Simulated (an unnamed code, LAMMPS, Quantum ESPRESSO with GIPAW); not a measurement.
# From local structure to NMR parameters in Si15F4O28

The model is an amorphous fluorine-doped silica of 47 atoms, Si15F4O28, relaxed by DFT.

```
Si F O
1.0
     8.85768    0.09167    0.15424
     0.09167    8.42783   -0.15617
     0.15424   -0.15617    8.73563
Si F O
15 4 28
Direct
  0.41746 0.71046 0.36947
  0.87538 0.94768 0.38299
  0.61396 0.17626 0.33369
  0.69483 0.75935 0.59067
  0.63261 0.90908 0.91568
  0.84839 0.43190 0.66727
  0.07963 0.22275 0.44973
  0.37586 0.98803 0.15508
  0.86167 0.71906 0.10674
  0.12841 0.24883 0.11243
  0.23212 0.75071 0.66302
  0.10264 0.53662 0.90591
  0.60015 0.46982 0.16046
  0.27927 0.11690 0.70571
  0.58028 0.26106 0.85092
  0.12891 0.12955 0.81293
  0.56498 0.16433 0.50977
  0.05785 0.78824 0.63962
  0.95916 0.20579 0.07396
  0.30070 0.65800 0.50753
  0.80427 0.90549 0.55002
  0.41520 0.21525 0.78209
  0.31299 0.92399 0.68553
  0.69554 0.35377 0.73803
  0.47299 0.12796 0.23283
  0.61611 0.79819 0.75990
  0.57291 0.75525 0.45422
  0.90291 0.78797 0.27597
  0.03125 0.04171 0.40462
  0.79025 0.59275 0.58815
  0.23374 0.62883 0.80541
  0.75662 0.05962 0.29602
  0.33812 0.85984 0.28572
  0.77883 0.85075 0.00649
  0.93658 0.31622 0.53741
  0.54860 0.37183 0.00719
  0.12752 0.31171 0.29228
  0.66428 0.09394 0.88487
  0.45625 0.57529 0.23449
  0.23053 0.20573 0.55154
  0.74713 0.57211 0.11768
  0.02374 0.66586 0.02728
  0.47286 0.89601 0.01492
  0.97130 0.46841 0.79735
  0.22894 0.08282 0.09290
  0.65470 0.35621 0.29646
  0.17873 0.39321 0.00219
```

Atoms are numbered through the whole cell, in this order.

```
atom       surroundings  mean bond (Å)
 F16  non-bridging Si-F          1.601
 F17  non-bridging Si-F          1.591
 F18  non-bridging Si-F          1.591
 F19  non-bridging Si-F          1.594
```

Q: Estimate the NMR parameters of these atoms (PBE; GIPAW shieldings, PAW field gradients).

σ_iso holds no macroscopic shape term. These nuclei have spin ½ and no quadrupolar coupling.

```
atom  σ_iso (ppm)
 F16        263.1
 F17        283.3
 F18        270.3
 F19        280.6
```

A cell this small, quenched at 50 K/ps, samples local units but gives no reliable shares of them. The response used a single k-point, (¼, ¼, ¼). In tests on three oxide cells of about 25 atoms that left errors of 1 to 3.5 ppm on Si and Al, under 1 ppm on B, Li and H and 5 to 12 ppm on O (r.m.s., against a shifted 2×2×2 mesh); other nuclei were not tested. Spans missed by up to 10 ppm on Si and Al and by tens of ppm on O, so none are given for anions. gipaw.x counted a few levels as not converged, no more than the empty bands of the run.

Simulated data, not a measurement (program: the unnamed code and Quantum ESPRESSO with GIPAW).

Wall times in the study that this comes from, which may hold more runs than are used here (PBE, Si15O28F4, 47 atoms), on shared hosts:

| program | run | k-mesh | cutoff | hardware | wall time |
| --- | --- | --- | --- | --- | --- |
| unnamed code | SCF and fields at the nuclei | 2×2×2 | 420 eV | 8 threads of Arm Neoverse N1 | 28 s |

Each time is that of one step. Some steps read the files of earlier runs, which need not all be listed here.

[Logs are printed without paths, hosts, clocks, repeated set-up lines and the standing remarks that a program may print on its own settings, such as how far it seeks lower states.]

[Hosts, paths, dates, database ids (printed as entryN), source tags and the programs' standing remarks are cut or masked in the printed files.]

[Where a shifted k mesh is named, it is that of the shielding runs; field gradients and relaxations by the unnamed code can have run on the unshifted mesh.]

[This study's Quantum ESPRESSO runs used a patched development version (8.0dev).]
